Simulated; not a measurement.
# Spin valve V(100) / 4 Fe(100) / 4 V(100) / 4 Fe(100) / V(100) and its spacer series, part 2 of 2

Aim: conductance with parallel and antiparallel films against the spacer's thickness, first V(100) / 4 Fe(100) / 4 V(100) / 4 Fe(100) / V(100).

unnamed code; plane-wave DFT, PBE, PAW files, collinear spin; ballistic transport by layer matching (Landauer), zero bias; PAW set soft_1.

So far, junction conductance per cell (G₀): step 2 (parallel, 4-layer spacer) 0.687; step 3 (other starting moments, alignment antiparallel) 0.412; step 6 (24 atoms, spacer layers 5) 0.651. Also lead conductance per cell (G₀): step 2 2.55; step 3 2.55.

In doubt: warnings of the run leave room for a lower electronic state (step 3), so energies may not be the lowest and differences between runs may mislead.

### Step 7. Antiparallel, 5-layer spacer, spacer layers 5, alignment antiparallel

Input file input.yaml:

```yaml
crystal:
  lattice:
    - [3.026, 0.0, 0.0]
    - [0.0, 3.026, 0.0]
    - [0.0, 0.0, 34.4971140757]
  atoms:
    - { symbol: V, position: [0.0, 0.0, 0.0219293706] }
    - { symbol: V, position: [0.5, 0.5, 0.0657881119] }
    - { symbol: V, position: [0.0, 0.0, 0.1096468531] }
    - { symbol: V, position: [0.5, 0.5, 0.1535055944] }
    - { symbol: V, position: [0.0, 0.0, 0.1973643356] }
    - { symbol: Fe, position: [0.5, 0.5, 0.237934965], spin: 3.0 }
    - { symbol: Fe, position: [0.0, 0.0, 0.2752174825], spin: 3.0 }
    - { symbol: Fe, position: [0.5, 0.5, 0.3125], spin: 3.0 }
    - { symbol: Fe, position: [0.0, 0.0, 0.3497825175], spin: 3.0 }
    - { symbol: V, position: [0.5, 0.5, 0.3903531469] }
    - { symbol: V, position: [0.0, 0.0, 0.4342118881] }
    - { symbol: V, position: [0.5, 0.5, 0.4780706294] }
    - { symbol: V, position: [0.0, 0.0, 0.5219293706] }
    - { symbol: V, position: [0.5, 0.5, 0.5657881119] }
    - { symbol: Fe, position: [0.0, 0.0, 0.6063587412], spin: -3.0 }
    - { symbol: Fe, position: [0.5, 0.5, 0.6436412588], spin: -3.0 }
    - { symbol: Fe, position: [0.0, 0.0, 0.6809237763], spin: -3.0 }
    - { symbol: Fe, position: [0.5, 0.5, 0.7182062938], spin: -3.0 }
    - { symbol: V, position: [0.0, 0.0, 0.7587769231] }
    - { symbol: V, position: [0.5, 0.5, 0.8026356644] }
    - { symbol: V, position: [0.0, 0.0, 0.8464944056] }
    - { symbol: V, position: [0.5, 0.5, 0.8903531469] }
    - { symbol: V, position: [0.0, 0.0, 0.9342118881] }
    - { symbol: V, position: [0.5, 0.5, 0.9780706294] }
magnetization:
  spin_polarized: true
kpoints:
  mp_grid: { grid: [14, 14, 1] }
hamiltonian:
  xc: pbe
  pseudopotentials: { kind: paw, paw: { folder: soft_1 } }
scf:
  occupations: { method: fermi_dirac, width: 0.05 }
output:
  transmission:
    leads: [[0, 1]]
    kmesh: [20, 20]
    e_range: [-0.27, 0.27]
    de: 0.036
  write_potential: true
  write_density: true
  volumetric_format: npy
```

Launch:

```
$ dft run input.yaml --threads 8 --pin off --max-ram 15360MiB --backend cpu --events-out ev --progress --plain --runs-dir out
```

Elapsed: 4.1 min, on 8 threads of Intel Xeon 6975P-C (Granite Rapids), shared host; peak memory 5.1 GiB; 24 min of CPU time.

Numbers from this step:

```yaml
free_energy: -82443.0962 eV
energy_at_zero_smearing: -82442.9658 eV
absolute_magnetization: 20.87 μB
step_of_the_lead_s_potential: 10.8 meV
estimated_errors_of_the_lead_s_conductance: 0, 4.9, 0.1 % (band edges, k-mesh, distance from neutral)
lead_conductance_per_cell: 2.552 G₀
conductance_of_the_junction: 3.64e14 S/m²
junction_conductance_per_cell: 0.4299 G₀
estimated_errors_of_the_junction_s_conductance: 0.9, 0.6, 12.9, 10.6, 0.2 % (energy step, band edges, k-mesh, leads' steps, distance from neutral)
area_resistance_that_the_stack_adds_contact_term_taken_off_spin_by_spin: 2.286 fΩ m²
```

Per spin. Transmission, zone mean against energy, zero at the Fermi level:

```
energy (eV)   T up  T down
     -0.270  0.347   0.348
     -0.234  0.408   0.408
     -0.198  0.451   0.452
     -0.162  0.507   0.507
     -0.126  0.570   0.570
     -0.090  0.516   0.516
     -0.054  0.467   0.467
     -0.018  0.430   0.430
      0.018  0.433   0.433
      0.054  0.383   0.383
      0.090  0.316   0.316
      0.126  0.304   0.304
      0.162  0.306   0.306
      0.198  0.310   0.310
      0.234  0.290   0.290
      0.270  0.282   0.282
```

The conductance of the junction is 3.6e14 S/m², 34 % under the 5.5e14 S/m² of the last finished run.

### Step 8. Magnetoresistance, 5-layer spacer

This step: plane-wave DFT, PBE, PAW files, collinear spin; ballistic transport by layer matching (Landauer), zero bias; (parallel - antiparallel) / antiparallel conductance; PAW set soft_1.

This step gave:

```yaml
parallel: 5.51e14
antiparallel: 3.64e14
magnetoresistance: 51.53 %
```

Parallel films pass 0.551 and antiparallel ones 0.364×10¹⁵ S/m², a magnetoresistance of 52 %: one spin passes both films easily only when they are parallel.

### Step 9. Coupling energy, 5-layer spacer

This step: plane-wave DFT, PBE, PAW files, collinear spin; ballistic transport by layer matching (Landauer), zero bias; (E parallel - E antiparallel) / 2A, printed in mJ/m^2; PAW set soft_1.

This step gave:

- E parallel less E antiparallel: -0.008193 eV
- coupling of the two films: -7.168 mJ/m²

The parallel state lies lower, by 8.2 meV per cell.

### Step 10. Parallel, 6-layer spacer, spacer layers 6

The spacer grows to 6 layers, parallel moments first.

This step: plane-wave DFT, PBE, PAW files, collinear spin; ballistic transport by layer matching (Landauer), zero bias; PAW set soft_1.

System of this step: V(100) / 4 Fe(100) / 6 V(100) / 4 Fe(100) / V(100). The cell holds 24 atoms: 16 V and 8 Fe. Its edges and angles: a = 3.026 Å, b = 3.026 Å, c = 34.497 Å, α = 90.0°, β = 90.0°, γ = 90.0°. It derives from V and Fe. Regions: lead, 10 atoms (10 V); films, 14 atoms (8 Fe and 6 V). The structure is stacked along c, and the current runs across the ab planes.

input.yaml, as its differences from that of step 7:

```diff
@@ -20,7 +20,7 @@
     - { symbol: V, position: [0.5, 0.5, 0.5657881119] }
-    - { symbol: Fe, position: [0.0, 0.0, 0.6063587412], spin: -3.0 }
-    - { symbol: Fe, position: [0.5, 0.5, 0.6436412588], spin: -3.0 }
-    - { symbol: Fe, position: [0.0, 0.0, 0.6809237763], spin: -3.0 }
-    - { symbol: Fe, position: [0.5, 0.5, 0.7182062938], spin: -3.0 }
-    - { symbol: V, position: [0.0, 0.0, 0.7587769231] }
+    - { symbol: V, position: [0.0, 0.0, 0.6096468531] }
+    - { symbol: Fe, position: [0.5, 0.5, 0.6502174825], spin: 3.0 }
+    - { symbol: Fe, position: [0.0, 0.0, 0.6875], spin: 3.0 }
+    - { symbol: Fe, position: [0.5, 0.5, 0.7247825175], spin: 3.0 }
+    - { symbol: Fe, position: [0.0, 0.0, 0.762065035], spin: 3.0 }
     - { symbol: V, position: [0.5, 0.5, 0.8026356644] }
```

Run time: 3.3 min. Hardware: 8 threads; peak memory 5.1 GiB; 18 min of CPU time.

Numbers from this step:

```
free energy                                                                : -82443.0899 eV
energy at zero smearing                                                    : -82442.9607 eV
magnetization                                                              : 13.84 μB
absolute magnetization                                                     : 20.97 μB
step of the lead's potential                                               : 16.4 meV
estimated errors of the lead's conductance                                 : 0, 4.9, 0.3 % (band edges, k-mesh, distance from neutral)
lead conductance per cell                                                  : 2.558 G₀
conductance of the junction                                                : 5.67e14 S/m²
junction conductance per cell                                              : 0.6701 G₀
estimated errors of the junction's conductance                             : 0.1, 0.7, 7, 105.8, 0.3 % (energy step, band edges, k-mesh, leads' steps, distance from neutral)
area resistance that the stack adds (contact term taken off, spin by spin) : 1.237 fΩ m²
```

Per spin. Table of transmission, zone mean by energy, zero at the Fermi level:

```
energy (eV)   T up  T down
     -0.270  0.422   0.752
     -0.234  0.481   0.949
     -0.198  0.464   0.938
     -0.162  0.460   0.979
     -0.126  0.463   0.993
     -0.090  0.468   0.974
     -0.054  0.459   0.943
     -0.018  0.450   0.893
      0.018  0.436   0.891
      0.054  0.437   0.853
      0.090  0.377   0.794
      0.126  0.370   0.776
      0.162  0.366   0.748
      0.198  0.406   0.733
      0.234  0.362   0.745
      0.270  0.283   0.749
```

The conductance of the junction is 5.7e14 S/m², 56 % over the 3.6e14 S/m² of the last finished run. The estimate from the leads' steps, 106 %, is larger still.

### Step 11. Antiparallel, 6-layer spacer, spacer layers 6, alignment antiparallel

input.yaml, as its differences from that of step 10:

```diff
@@ -21,6 +21,6 @@
     - { symbol: V, position: [0.0, 0.0, 0.6096468531] }
-    - { symbol: Fe, position: [0.5, 0.5, 0.6502174825], spin: 3.0 }
-    - { symbol: Fe, position: [0.0, 0.0, 0.6875], spin: 3.0 }
-    - { symbol: Fe, position: [0.5, 0.5, 0.7247825175], spin: 3.0 }
-    - { symbol: Fe, position: [0.0, 0.0, 0.762065035], spin: 3.0 }
+    - { symbol: Fe, position: [0.5, 0.5, 0.6502174825], spin: -3.0 }
+    - { symbol: Fe, position: [0.0, 0.0, 0.6875], spin: -3.0 }
+    - { symbol: Fe, position: [0.5, 0.5, 0.7247825175], spin: -3.0 }
+    - { symbol: Fe, position: [0.0, 0.0, 0.762065035], spin: -3.0 }
     - { symbol: V, position: [0.5, 0.5, 0.8026356644] }
```

Run time: 4.3 min. Hardware: 8 threads; peak memory 5.1 GiB.

Numbers from this step:

```
free energy                                                                : -82443.0906 eV
energy at zero smearing                                                    : -82442.9598 eV
absolute magnetization                                                     : 20.81 μB
step of the lead's potential                                               : 10.7 meV
estimated errors of the lead's conductance                                 : 0, 4.9, 0 % (band edges, k-mesh, distance from neutral)
lead conductance per cell                                                  : 2.549 G₀
conductance of the junction                                                : 3.43e14 S/m²
junction conductance per cell                                              : 0.4054 G₀
estimated errors of the junction's conductance                             : 0.5, 0.4, 12.4, 16.6, 0 % (energy step, band edges, k-mesh, leads' steps, distance from neutral)
area resistance that the stack adds (contact term taken off, spin by spin) : 2.451 fΩ m²
```

Per spin. Table of transmission, zone mean by energy, zero at the Fermi level:

```
energy (eV)   T up  T down
     -0.270  0.363   0.359
     -0.234  0.407   0.407
     -0.198  0.419   0.415
     -0.162  0.420   0.421
     -0.126  0.472   0.473
     -0.090  0.494   0.496
     -0.054  0.448   0.450
     -0.018  0.407   0.407
      0.018  0.397   0.398
      0.054  0.376   0.376
      0.090  0.325   0.325
      0.126  0.295   0.295
      0.162  0.303   0.304
      0.198  0.300   0.300
      0.234  0.265   0.265
      0.270  0.262   0.262
```

The conductance of the junction is 3.4e14 S/m², 39 % under the 5.7e14 S/m² of the last finished run.

### Step 12. Cost and result by level

Times are for 8 threads of Intel Xeon 6975P-C (Granite Rapids), shared host. The runs compared:

```
no.  spacer layers     alignment  conductance of the junction (S/m²)  magnetization (μB)     time  memory (GiB)
  1              4      parallel                             5.81e14               14.26  2.8 min           4.4
  2              4  antiparallel                             3.49e14             1.80e-7  3.5 min           4.4
  3              5      parallel                             5.51e14               13.98  3.3 min           5.1
  4              5  antiparallel                             3.64e14            -5.90e-6  4.1 min           5.1
  5              6      parallel                             5.67e14               13.84  3.3 min           5.1
  6              6  antiparallel                             3.43e14            -4.57e-8  4.3 min           5.1
```

### Step 13. Magnetoresistance, 6-layer spacer

This step: plane-wave DFT, PBE, PAW files, collinear spin; ballistic transport by layer matching (Landauer), zero bias; (parallel - antiparallel) / antiparallel conductance; PAW set soft_1.

Numbers from this step:

* parallel: 5.67e14
* antiparallel: 3.43e14
* magnetoresistance: 65.29 %

Parallel films pass 0.567 and antiparallel ones 0.343×10¹⁵ S/m², a magnetoresistance of 65 %: one spin passes both films easily only when they are parallel.

### Step 14. Coupling energy, 6-layer spacer

This step: plane-wave DFT, PBE, PAW files, collinear spin; ballistic transport by layer matching (Landauer), zero bias; (E parallel - E antiparallel) / 2A, printed in mJ/m^2; PAW set soft_1.

This step gave:

```
E parallel less E antiparallel : -9.76e-4 eV
coupling of the two films      : -0.8536 mJ/m²
```

The parallel state lies lower, by 0.98 meV per cell, too little to trust at these settings.

### Step 15. Magnetoresistance against the spacer

This step: plane-wave DFT, PBE, PAW files, collinear spin; ballistic transport by layer matching (Landauer), zero bias; against the spacer's thickness; PAW set soft_1.

Table of magnetoresistance by spacer:

```
spacer (layers)  magnetoresistance (%)
          4.000                   66.6
          5.000                   51.5
          6.000                   65.3
```

### Step 16. Coupling against the spacer

Coupling of the two films against spacer:

```
spacer (layers)  coupling of the two films (mJ/m²)
          4.000                              -18.1
          5.000                              -7.17
          6.000                             -0.854
```

### Step 17. Results

```json
{
  "magnetoresistance, 4 spacer layers": "66.6 %",
  "magnetoresistance, 5 spacer layers": "51.5 %",
  "magnetoresistance, 6 spacer layers": "65.3 %",
  "E parallel less E antiparallel, 4 spacer layers": "-20.7 meV",
  "E parallel less E antiparallel, 5 spacer layers": "-8.19 meV",
  "E parallel less E antiparallel, 6 spacer layers": "-0.976 meV"
}
```

**Reading.** The ballistic magnetoresistance lies between 52 and 67 % over these spacers. The energy difference changes sign 0 times along the series. The cell repeats, so the films also couple across the lead, and with one k-point along the stack and this mesh differences under about 1 meV aren't converged. Interfaces are ideal and not relaxed. One magnetic start was tried for each arrangement, and the two spins conduct in parallel without mixing. The program's error estimates for the conductances, leads' steps apart, run from 6.6 to 13 %. The program's estimate of the error from the leads' steps alone runs to 106 %, although the steps are small; only longer leads would test it. Fe(100) is stretched by 5.6 % in plane to fit V(100), at its own atomic volume.

[Logs are printed without paths, hosts, clocks, repeated set-up lines and the standing remarks that a program may print on its own settings, such as how far it seeks lower states.]

[Hosts, paths, dates, database ids (printed as entryN), source tags and the programs' standing remarks are cut or masked in the printed files.]
